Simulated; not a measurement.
## Slab bands of 1T-PdTe2, 3 layers

Wanted: the bands of 1T-PdTe2, 3 layers, and its levels against the vacuum.

Main program and level: unnamed code; plane-wave DFT, LDA, built-in PAW, in the first sound run; inputs show where later runs differ.

**1. Set-up**

The cell holds 9 atoms: 6 Te and 3 Pd. Its edges and angles: a = 4.030 Å, b = 4.030 Å, c = 32.223 Å, α = 90.0°, β = 90.0°, γ = 120.0°. Regions: layer 1: 1T-PdTe2, 3 atoms (2 Te and 1 Pd); layer 2: 1T-PdTe2, 3 atoms (2 Te and 1 Pd); layer 3: 1T-PdTe2, 3 atoms (2 Te and 1 Pd). Vacuum lies along c.

**2. Relaxing the slab**

The structure is relaxed first, because levels and dipoles at a surface follow the positions of the outer atoms.

Input file input.yaml:

```yaml
crystal:
  lattice:
    - [4.03, 0.0, 0.0]
    - [-2.015, 3.4900823773, 0.0]
    - [0.0, 0.0, 32.2229939]
  atoms:
    - { symbol: Te, position: [0.6666666667, 0.3333333333, 0.2793036559] }
    - { symbol: Pd, position: [0.0, 0.0, 0.3187319904] }
    - { symbol: Te, position: [0.3333333333, 0.6666666667, 0.358160325] }
    - { symbol: Te, position: [0.6666666667, 0.3333333333, 0.4605716655] }
    - { symbol: Pd, position: [0.0, 0.0, 0.5] }
    - { symbol: Te, position: [0.3333333333, 0.6666666667, 0.5394283345] }
    - { symbol: Te, position: [0.6666666667, 0.3333333333, 0.641839675] }
    - { symbol: Pd, position: [0.0, 0.0, 0.6812680096] }
    - { symbol: Te, position: [0.3333333333, 0.6666666667, 0.7206963441] }
kpoints:
  mp_grid: { grid: [12, 12, 1] }
hamiltonian:
  xc: lda
scf:
  occupations: { method: fermi_dirac, width: 0.1 }
  convergence: { dr2_threshold: 1.0e-08 }
efield:
  axis: 3
  dipole_correction: true
  ramp_position: 0.97
  ramp_width: 0.06
relax:
  f_tol: 0.01
  max_steps: 60
output:
  write_potential: true
  write_density: true
  volumetric_format: npy
```

Command:

```sh
$ dft run input.yaml --threads 4 --pin off --max-ram 12288MiB --backend cpu --events-out ev --progress --plain --runs-dir out
```

Numbers of over 12 decimals in the logs are rounded to 6 here.

Output:

```text
Engine: dft, aarch64-unknown-linux-gnu
Pseudopotentials: kind: paw
Pseudopotential: Te, paw, valence charge 16, recommended cutoff 420 eV (normal), Te.paw
Pseudopotential: Pd, paw, valence charge 18, recommended cutoff 420 eV (normal), Pd.paw
Functional definition: SPW92
  exchange = slater_x
  correlation = pw_c
Crystal: 9 atoms, lattice volume = 453.217 Å³
Basis set: ecut = 420 eV, 8903 PW (Γ)
Bands: 90, of which v1, the nominal top of the filled ones, is band 75 counted from 1 (74 counted from 0)
Symmetry: 6 space group operations
k-points: 19 of 144 (time reversal used)
Non-local potential: Te, projectors of the file, l = 0: 2, l = 1: 2, l = 2: 2, l = 3: 2
Non-local potential: Pd, projectors of the file, l = 0: 2, l = 1: 2, l = 2: 2, l = 3: 1
PAW form: soft (Blöchl's): semilocal exchange-correlation on the pseudo side does not see the compensation charge
PAW frozen core: Te, regenerated for the run's functional, and the local potential with it (the file was generated under x = pbe(κ = 0.804, μ = 0.219515), c = pbe(β = 0.066725))
PAW frozen core: Pd, regenerated for the run's functional, and the local potential with it (the file was generated under x = pbe(κ = 0.804, μ = 0.219515), c = pbe(β = 0.066725))
PAW one-centre angular grid: Te, 590 points (default); XC on 64 Gauss nodes
PAW one-centre angular grid: Pd, 590 points (default); XC on 64 Gauss nodes
Initial density: superposition of atomic densities (neutral atoms: chi_scale 0, normalization atom), corrected by the library's trained network
Initial wavefunctions: pseudopotential atomic-orbital guess
Functional: x = slater, c = lda
SCF iter   1: F=—  HF=-61499.137058 eV  |F-HF|=—  |Δ(HF+E_count)|=         —  Δρ=6.04e-3  dr2=1.72e-1  ethr=1.77e-3  p=0.000 e·Å  D=4.79e-14 V/Å  ΔV_dip=-0.00 eV  dr2_dipole=7.67e-7  V_vac-E_F(+/−)=4.81/4.81 eV  ⟨swp⟩=9.2  Hψ=7865  notcnv=0  defer=39
efield: sawtooth ramp at fractional position 0.9700 (set: `efield.ramp_position`, or a place that a band, a saddle search or an elastic batch's reference lends), width 0.0600; the density the first Hamiltonian is built on has a dipole p = 0.000 e·Å; the dipole correction subtracts the counter field D = 4.79e-14 V/Å, which shifts the + side's vacuum level by -0.00 eV against the − side's; the planar-averaged density in the ramp window peaks in size at 7.5e-6 e/Å³
preconditioner: auto → LDOS  [metal: Δε(μ)=0.036 eV  Ē_g=8.547 eV  σ=0.100 eV  W_gap=0.09  n_scr=112 (ndim 8)  ℏωp=14.2 eV  f_vac=0.465  D(μ)=3.51/eV (n_scr^D=12)  β→1.0]
SCF iter   2: F=—  HF=-61499.122573 eV  |F-HF|=—  |Δ(HF+E_count)|=   1.45e-2  Δρ=4.59e-3  dr2=1.08e-1  ethr=1.14e-4  p=0.000 e·Å  D=2.96e-5 V/Å  ΔV_dip=-0.00 eV  dr2_dipole=1.69e-6  V_vac-E_F(+/−)=4.75/4.75 eV  ⟨swp⟩=2.0  Hψ=3564  notcnv=0  defer=61
SCF iter   3: F=—  HF=-61499.104414 eV  |F-HF|=—  |Δ(HF+E_count)|=   1.82e-2  Δρ=6.63e-4  dr2=1.81e-3  ethr=7.20e-5  p=0.000 e·Å  D=7.18e-6 V/Å  ΔV_dip=-0.00 eV  dr2_dipole=1.02e-7  V_vac-E_F(+/−)=4.73/4.73 eV  ⟨swp⟩=2.1  Hψ=3199  notcnv=0  defer=61
SCF iter   4: F=—  HF=-61499.104090 eV  |F-HF|=—  |Δ(HF+E_count)|=   3.24e-4  Δρ=1.73e-4  dr2=1.66e-4  ethr=1.21e-6  p=0.000 e·Å  D=1.25e-6 V/Å  ΔV_dip=-0.00 eV  dr2_dipole=8.68e-9  V_vac-E_F(+/−)=4.71/4.71 eV  ⟨swp⟩=2.9  Hψ=3264  notcnv=0  defer=61
SCF iter   5: F=—  HF=-61499.104077 eV  |F-HF|=—  |Δ(HF+E_count)|=   1.31e-5  Δρ=4.50e-5  dr2=1.38e-5  ethr=1.11e-7  p=0.000 e·Å  D=3.19e-7 V/Å  ΔV_dip=-0.00 eV  dr2_dipole=1.03e-9  V_vac-E_F(+/−)=4.71/4.71 eV  ⟨swp⟩=2.2  Hψ=2846  notcnv=0  defer=61
SCF iter   6: F=—  HF=-61499.104069 eV  |F-HF|=—  |Δ(HF+E_count)|=   7.38e-6  Δρ=9.85e-6  dr2=7.65e-7  ethr=9.18e-9  p=0.000 e·Å  D=7.35e-10 V/Å  ΔV_dip=-0.00 eV  dr2_dipole=1.01e-10  V_vac-E_F(+/−)=4.71/4.71 eV  ⟨swp⟩=2.2  Hψ=2883  notcnv=0  defer=61
SCF iter   7: F=—  HF=-61499.104264 eV  |F-HF|=—  |Δ(HF+E_count)|=   1.94e-4  Δρ=3.37e-6  dr2=9.88e-8  ethr=5.10e-10  p=0.000 e·Å  D=6.34e-8 V/Å  ΔV_dip=-0.00 eV  dr2_dipole=2.84e-11  V_vac-E_F(+/−)=4.71/4.71 eV  ⟨swp⟩=2.0  Hψ=2318  notcnv=0  defer=55
SCF iter   8: F=-61499.104264 eV  HF=-61499.104264 eV  |F-HF|=1.03e-9  |Δ(HF+E_count)|=   8.87e-8  Δρ=7.32e-7  dr2=4.80e-9  ethr=6.67e-12  p=-0.000 e·Å  D=-6.78e-9 V/Å  ΔV_dip=0.00 eV  dr2_dipole=1.25e-12  V_vac-E_F(+/−)=4.71/4.71 eV  ⟨swp⟩=7.5  Hψ=11136  notcnv=0
SCF 1 converged in 8 iterations: F = -61499.104264 eV  dr2 = 4.80e-9
  greatest PAW one-centre occupation: 0.999 electrons in one spin orbital (limit 2), on the Te atom at site 0 (counted from 0), in its partial waves of l = 2
relax step   1: F+E_penalty+E_count = -61499.10426381 eV  Δ(F+E_penalty+E_count) = +0.000e0 eV  max|allowed force component| = 6.600e-1 eV/Å  Δτ_max = 0.0000 Å  (8 SCF iters, accepted)
Initial density: handed on by an earlier stage of this run
Initial wavefunctions: those handed on with the density
iter 1 solved again at ethr=1.19e-4 eV; its pass at ethr=3.10e-3 eV (dr2=1.78e-1 eV) is discarded
SCF iter   1: F=—  HF=-61499.212697 eV  |F-HF|=—  |Δ(HF+E_count)|=         —  Δρ=8.47e-3  dr2=1.81e-1  ethr=1.19e-4  p=-0.000 e·Å  D=-6.78e-9 V/Å  ΔV_dip=0.00 eV  dr2_dipole=2.90e-16  V_vac-E_F(+/−)=4.93/4.93 eV  ⟨swp⟩=1.4  Hψ=6809  notcnv=0  defer=52
efield: sawtooth ramp at fractional position 0.9700 (set: `efield.ramp_position`, or a place that a band, a saddle search or an elastic batch's reference lends), width 0.0600; the density the first Hamiltonian is built on has a dipole p = -0.000 e·Å; the dipole correction subtracts the counter field D = -6.78e-9 V/Å, which shifts the + side's vacuum level by +0.00 eV against the − side's; the planar-averaged density in the ramp window peaks in size at 2.7e-6 e/Å³
preconditioner: auto → LDOS  [metal: Δε(μ)=0.050 eV  Ē_g=8.281 eV  σ=0.100 eV  W_gap=0.12  n_scr=112 (ndim 8)  ℏωp=14.2 eV  f_vac=0.458  D(μ)=4.56/eV (n_scr^D=12)  β→1.0]
SCF iter   2: F=—  HF=-61499.205265 eV  |F-HF|=—  |Δ(HF+E_count)|=   7.43e-3  Δρ=4.39e-3  dr2=1.80e-1  ethr=1.19e-4  p=0.000 e·Å  D=1.52e-7 V/Å  ΔV_dip=-0.00 eV  dr2_dipole=3.02e-12  V_vac-E_F(+/−)=4.90/4.90 eV  ⟨swp⟩=2.7  Hψ=3258  notcnv=0  defer=52
SCF iter   3: F=—  HF=-61499.165294 eV  |F-HF|=—  |Δ(HF+E_count)|=   4.00e-2  Δρ=7.84e-4  dr2=3.24e-3  ethr=1.19e-4  p=0.000 e·Å  D=1.60e-7 V/Å  ΔV_dip=-0.00 eV  dr2_dipole=4.36e-13  V_vac-E_F(+/−)=4.89/4.89 eV  ⟨swp⟩=2.1  Hψ=3145  notcnv=0  defer=52
[...]
SCF 3 converged in 8 iterations: F = -61499.383740 eV  dr2 = 8.41e-9
relax step   3: F+E_penalty+E_count = -61499.38374043 eV  Δ(F+E_penalty+E_count) = -2.188e-1 eV  max|allowed force component| = 2.488e-1 eV/Å  Δτ_max = 0.1942 Å  (8 SCF iters, accepted)
[...]
relax step   4: F+E_penalty+E_count = -61499.54057397 eV  Δ(F+E_penalty+E_count) = -1.568e-1 eV  max|allowed force component| = 1.466e-1 eV/Å  Δτ_max = 0.1922 Å  (9 SCF iters, accepted)
[...]
relax step   5: F+E_penalty+E_count = -61499.67717317 eV  Δ(F+E_penalty+E_count) = -1.366e-1 eV  max|allowed force component| = 1.462e-1 eV/Å  Δτ_max = 0.1950 Å  (9 SCF iters, accepted)
[...]
relax step   6: F+E_penalty+E_count = -61499.75493199 eV  Δ(F+E_penalty+E_count) = -7.776e-2 eV  max|allowed force component| = 3.721e-2 eV/Å  Δτ_max = 0.2000 Å  (9 SCF iters, accepted)
[...]
relax step   7: F+E_penalty+E_count = -61499.76012655 eV  Δ(F+E_penalty+E_count) = -5.195e-3 eV  max|allowed force component| = 4.398e-2 eV/Å  Δτ_max = 0.0879 Å  (8 SCF iters, accepted)
SCF iter   1: F=—  HF=-61499.761859 eV  |F-HF|=—  |Δ(HF+E_count)|=         —  Δρ=1.31e-3  dr2=4.02e-3  ethr=2.85e-5  p=0.000 e·Å  D=4.98e-5 V/Å  ΔV_dip=-0.00 eV  dr2_dipole=5.48e-6  V_vac-E_F(+/−)=4.89/4.89 eV  ⟨swp⟩=3.4  Hψ=3830  notcnv=0  defer=62
efield: sawtooth ramp at fractional position 0.9700 (set: `efield.ramp_position`, or a place that a band, a saddle search or an elastic batch's reference lends), width 0.0600; the density the first Hamiltonian is built on has a dipole p = 0.000 e·Å; the dipole correction subtracts the counter field D = 4.98e-5 V/Å, which shifts the + side's vacuum level by -0.00 eV against the − side's; the planar-averaged density in the ramp window peaks in size at 2.4e-7 e/Å³
preconditioner: auto → LDOS  [metal: Δε(μ)=0.033 eV  Ē_g=8.664 eV  σ=0.100 eV  W_gap=0.08  n_scr=112 (ndim 8)  ℏωp=14.2 eV  f_vac=0.511  D(μ)=4.82/eV (n_scr^D=14)  β→1.0]
SCF iter   2: F=—  HF=-61499.761777 eV  |F-HF|=—  |Δ(HF+E_count)|=   8.28e-5  Δρ=6.76e-4  dr2=4.31e-3  ethr=2.68e-6  p=0.000 e·Å  D=1.23e-5 V/Å  ΔV_dip=-0.00 eV  dr2_dipole=1.42e-6  V_vac-E_F(+/−)=4.89/4.89 eV  ⟨swp⟩=2.9  Hψ=3423  notcnv=0  defer=62
SCF iter   3: F=—  HF=-61499.760753 eV  |F-HF|=—  |Δ(HF+E_count)|=   1.02e-3  Δρ=1.62e-4  dr2=1.21e-4  ethr=2.68e-6  p=0.000 e·Å  D=2.09e-5 V/Å  ΔV_dip=-0.00 eV  dr2_dipole=1.37e-7  V_vac-E_F(+/−)=4.89/4.89 eV  ⟨swp⟩=2.1  Hψ=2996  notcnv=0  defer=62
SCF iter   4: F=—  HF=-61499.760711 eV  |F-HF|=—  |Δ(HF+E_count)|=   4.17e-5  Δρ=1.90e-5  dr2=1.51e-6  ethr=8.05e-8  p=0.000 e·Å  D=7.05e-6 V/Å  ΔV_dip=-0.00 eV  dr2_dipole=2.29e-8  V_vac-E_F(+/−)=4.89/4.89 eV  ⟨swp⟩=2.6  Hψ=3091  notcnv=0  defer=62
SCF iter   5: F=—  HF=-61499.760905 eV  |F-HF|=—  |Δ(HF+E_count)|=   1.94e-4  Δρ=7.76e-6  dr2=5.32e-7  ethr=1.01e-9  p=0.000 e·Å  D=3.70e-6 V/Å  ΔV_dip=-0.00 eV  dr2_dipole=2.29e-9  V_vac-E_F(+/−)=4.89/4.89 eV  ⟨swp⟩=3.0  Hψ=3561  notcnv=0  defer=62
SCF iter   6: F=—  HF=-61499.760905 eV  |F-HF|=—  |Δ(HF+E_count)|=   1.42e-7  Δρ=3.22e-6  dr2=7.25e-8  ethr=3.55e-10  p=0.000 e·Å  D=1.74e-6 V/Å  ΔV_dip=-0.00 eV  dr2_dipole=5.25e-10  V_vac-E_F(+/−)=4.89/4.89 eV  ⟨swp⟩=2.0  Hψ=2850  notcnv=0  defer=62
SCF iter   7: F=-61499.760905 eV  HF=-61499.760905 eV  |F-HF|=1.43e-9  |Δ(HF+E_count)|=   5.58e-8  Δρ=1.10e-6  dr2=9.88e-9  ethr=6.67e-12  p=0.000 e·Å  D=6.98e-7 V/Å  ΔV_dip=-0.00 eV  dr2_dipole=4.80e-11  V_vac-E_F(+/−)=4.89/4.89 eV  ⟨swp⟩=9.2  Hψ=10868  notcnv=0
SCF 8 converged in 7 iterations: F = -61499.760905 eV  dr2 = 9.88e-9
relax step   8: F+E_penalty+E_count = -61499.76090480 eV  Δ(F+E_penalty+E_count) = -7.783e-4 eV  max|allowed force component| = 3.306e-3 eV/Å  Δτ_max = 0.0189 Å  (7 SCF iters, accepted)
NSCF: frozen V_eff on 19 k-points
the band table was solved once a step of the walk had ended and its energy, with any forces and stress, was formed, with the checks that follow a solve (8503 applications of the Hamiltonian). They found nothing against the state; the energy, forces and stress were not computed again (output.eigenvalues in the input reference)
WARN: The output density's exchange-correlation potential varies sharply where the density is thin. Do not read a vacuum level from v_tot or v_xc, or from such a field of the output density. On a cell that repeats whose density bears no net charge and no dipole along the vacuum's axis use v_es (v_loc + v_h of the components); under efield.dipole_correction with no amplitude use v_es + v_field, which holds any externa [...]
SCF converged after 7 iterations
Free energy (F): -61499.760905 eV
Harris-Foulkes:  -61499.760905 eV  (|F-HF|=1.43e-9)
Internal energy: -61499.609027 eV  (E = F + TS)
E sigma→0 (E₀):  -61499.684966 eV
Entropy (-TS):   -0.151878 eV (-16.875 meV/atom)
Fermi energy:    3.548667 eV
Dipole field:    D = 0.000007 V/Å  (p = 0.000017 e·Å, saw-weighted, corrected)
Work function:   Φ+ = 4.8877 eV   Φ− = 4.8879 eV
Levels:          The Fermi level and band energies are counted from a zero that moves with the ramp; work functions are not
--- Per-component energies (eV) ---
  E_band       = -3449.323323
  E_kinetic    = 2638.211506
  E_local      = -245181.981449  (includes V_loc(G=0)·N_el)
  E_nonlocal   = -1161.608789
  E_hartree    = 122408.595048
  E_xc         = -1250.455702
  E_vxc        = -1268.845090  (∫ρ·V_xc dr)
  E_paw        = -37929.347661  (= ΣΔE_a)
  E_vpaw       = -3292.289020  (= ΣTr[D̂ρ^β])
  E_aug_tail   = -0.000559  (compensation charges beyond the density's cutoff)
  E_efield     = 0.000000  (sawtooth field / dipole correction)
  E_vefield    = -0.000000  (∫n·V_field dr)
  E_ewald      = 98970.864412
  E_core_change = 6.114169  (= ΣΔE_core)
  E_smearing   = -0.151878  (= −TS)
  E_closure    = 0.000000  (closes the sum)
  Σ components = -61499.760905   (vs F -61499.760905, Δ=0.00e0)
--- Forces (eV/Å), atoms counted from 1 ---
  atom   1  Te     0.00000000    -0.00000000    -0.00047035
  atom   2  Pd     0.00000000    -0.00000000    -0.00330609
  atom   3  Te     0.00000000     0.00000000    -0.00122409
  atom   4  Te     0.00000000     0.00000000     0.00281514
  atom   5  Pd     0.00000000     0.00000000     0.00007564
  atom   6  Te    -0.00000000     0.00000000    -0.00232323
  atom   7  Te     0.00000000    -0.00000000     0.00136825
  atom   8  Pd    -0.00000000     0.00000000     0.00226213
  atom   9  Te     0.00000000     0.00000000     0.00079754
  max |Σ_I F_I| component: 5.06e-6 eV/Å
--- Band table (eV; the first three rows and the last of 19) ---
  k-point 0: bands = [... 71 lower, 3.4398, 3.4398, 3.7494, 4.5438, 4.5438, 4.9192, 5.0838, 5.0838, ... 11 higher]
  k-point 1: bands = [... 71 lower, 3.0671, 3.3797, 3.9728, 4.1558, 4.4508, 4.6780, 5.0445, 5.0569, ... 11 higher]
  k-point 2: bands = [... 71 lower, 2.9113, 3.0228, 3.1359, 3.7429, 4.2496, 4.2807, 4.6971, 4.9831, ... 11 higher]
  k-point 18: bands = [... 71 lower, 1.2954, 1.8176, 1.8177, 1.8546, 3.4422, 3.4423, 4.5457, 4.5458, ... 11 higher]
--- Relaxed structure (8 steps of the walk, 8 accepted, 0 SCFs on fresh bases) ---
  F+E_penalty+E_count = -61499.76090480 eV   max|allowed force component| = 3.306e-3 eV/Å
  atoms:
    - { symbol: Te, position: [0.666667, 0.333333, 0.304260] }
    - { symbol: Pd, position: [1.565019214334775e-17, 0, 0.345177] }
    - { symbol: Te, position: [0.333333, 0.666667, 0.385949] }
    - { symbol: Te, position: [0.666667, 0.333333, 0.458573] }
    - { symbol: Pd, position: [0, 0, 0.499997] }
    - { symbol: Te, position: [0.333333, 0.666667, 0.541421] }
    - { symbol: Te, position: [0.666667, 0.333333, 0.614053] }
    - { symbol: Pd, position: [-1.5647109055913673e-17, 0, 0.654828] }
    - { symbol: Te, position: [0.333333, 0.666667, 0.695742] }
```

Elapsed: 4.4 min, on 4 threads of Arm Neoverse N1, shared host; peak memory 1.4 GiB.

The steps of the relaxation:

| step | energy less that of the first step (eV) | largest force component (eV/Å) |
| --- | --- | --- |
| 1 | 0.0000 | 0.6600 |
| 2 | -0.0607 | 0.6477 |
| 3 | -0.2795 | 0.2488 |
| 4 | -0.4363 | 0.1466 |
| 5 | -0.5729 | 0.1462 |
| 6 | -0.6507 | 0.0372 |
| 7 | -0.6559 | 0.0440 |
| 8 | -0.6566 | 0.0033 |

The run keeps the 6 symmetry operations that it works with, so distortions that break them were not tested.

The atoms that moved most (Å):

| atom | dx | dy | dz | length |
| --- | --- | --- | --- | --- |
| Te3 | 0.000 | 0.000 | 0.895 | 0.895 |
| Te7 | 0.000 | 0.000 | -0.895 | 0.895 |
| Pd2 | 0.000 | 0.000 | 0.852 | 0.852 |
| Pd8 | 0.000 | 0.000 | -0.852 | 0.852 |
| Te1 | 0.000 | 0.000 | 0.804 | 0.804 |
| Te9 | 0.000 | 0.000 | -0.804 | 0.804 |
| Te4 | 0.000 | 0.000 | -0.064 | 0.064 |
| Te6 | 0.000 | 0.000 | 0.064 | 0.064 |

This step gave:

| Quantity | Value |
| --- | --- |
| energy at zero smearing | -61499.6850 eV |
| work function, upper face | 4.888 eV |

The relaxation took 8 steps and lowered the energy by 0.66 eV; the largest force on the free atoms ends at 0.0033 eV/Å.

The work function of the upper face is 4.89 eV.

[end of part 1 of 3]

[Logs are printed without paths, hosts, clocks, repeated set-up lines and the standing remarks that a program may print on its own settings, such as how far it seeks lower states.]

[Hosts, paths, dates, database ids (printed as entryN), source tags and the programs' standing remarks are cut or masked in the printed files.]

[Maps of the electrostatic potential energy from the program leave out the sawtooth potential of an applied field or a dipole correction, so their vacuum need not be flat; planar profiles and work functions include it.]
